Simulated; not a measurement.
# NiTe2 monolayer (1T): heat capacity C_V against temperature, fitted and tested on a withheld row

System: NiTe2 monolayer (1T), 1 Ni and 2 Te in the cell. Cell as run: a = 3.701, b = 3.701, c = 30.424 Å, angles 90.0, 90.0, 120.0°, 3 atoms. From the study “NiTe2 monolayer (1T): phonons and vibrational spectra”.

Method: DFT PBEsol, scalar-relativistic, plane waves, PAW; PAW set soft_1. Settings shared by all rows: cutoff 420 eV, 20×20×1 k-mesh, 4×4×1 q-mesh, Methfessel-Paxton occupations, smearing width 0.2 eV, PAW set soft 1. This run has no spin polarisation, although Ni can carry a moment. Values taken over the cell's volume include its vacuum. The program's warnings: symmetry narrowed by fft grid. The phonon runs are without spin polarisation, although Ni often carries a moment. In a sheet or slab the interpolated bending branch near Γ is rough, since the rotational sum rule isn't imposed. Spin-orbit coupling is left out, which can matter for the heavy elements here. The starting cell was built on a prototype and not taken from a measurement. These are harmonic frequencies at zero temperature: anharmonic shifts, linewidths and thermal expansion are left out.

Harmonic thermodynamic functions per atom, from the density of states. Interpolated from a 4×4×1 q mesh.

Computed values, one withheld:

```csv
temperature (K),heat capacity C_V (J/mol-atom/K)
0,0.00
100,17.87
200,22.58
300,23.81
400,?
500,24.51
600,24.63
700,24.71
800,24.76
900,24.79
1000,24.82
```

**Question.** Fit the rows given and predict the heat capacity C_V at temperature = 400 K.

**Law.** At high temperature the harmonic heat capacity approaches 3R as C_V = 3R (1 − Θ²/20T² + b/T⁴), a parabola in 1/T², with Θ the second-moment Debye temperature. Only rows above 0.85 × 3R are used. In symbols, C_V = c0 + c1 w + c2 w², w = 10⁴/T², with heat capacity C_V in J/mol-atom/K.

**Fit.** Least squares on 8 rows gives c0 = 24.9221, c1 = -10.524 and c2 = 4.6228.

| temperature (K) | w | computed | fit | computed − fit |
| --- | --- | --- | --- | --- |
| 200 | 0.25 | 22.58 | 22.580 | 0.000 |
| 300 | 0.11111 | 23.81 | 23.810 | 0.000 |
| 500 | 0.04 | 24.51 | 24.509 | 0.001 |
| 600 | 0.027778 | 24.63 | 24.633 | -0.003 |
| 700 | 0.020408 | 24.71 | 24.709 | 0.001 |
| 800 | 0.015625 | 24.76 | 24.759 | 0.001 |
| 900 | 0.012346 | 24.79 | 24.793 | -0.003 |
| 1000 | 0.01 | 24.82 | 24.817 | 0.003 |

The intercept, 24.92, stands against 3R = 24.94 J/(mol K). From the linear term, Θ = √(−20 × 10⁴ c1 / c0) = 291 K.

**Prediction.** At temperature = 400 K, w = 0.0625, so the law predicts 24.282 J/mol-atom/K. The computed value is 24.28 J/mol-atom/K, within one unit of its last digit of the prediction. The row lies between fitted rows, so this is an interpolation. The miss is of the size of the rounding of the printed values.

The run (DFPT phonons, PBEsol, NiTe2, 3 atoms, k-mesh 20×20×1, cutoff 420 eV, q-mesh 4×4×1) took 14 min on 8 threads of Arm Neoverse V2, shared host.

[Logs are printed without paths, hosts, clocks, repeated set-up lines and the standing remarks that a program may print on its own settings, such as how far it seeks lower states.]

[Hosts, paths, dates, database ids (printed as entryN), source tags and the programs' standing remarks are cut or masked in the printed files.]
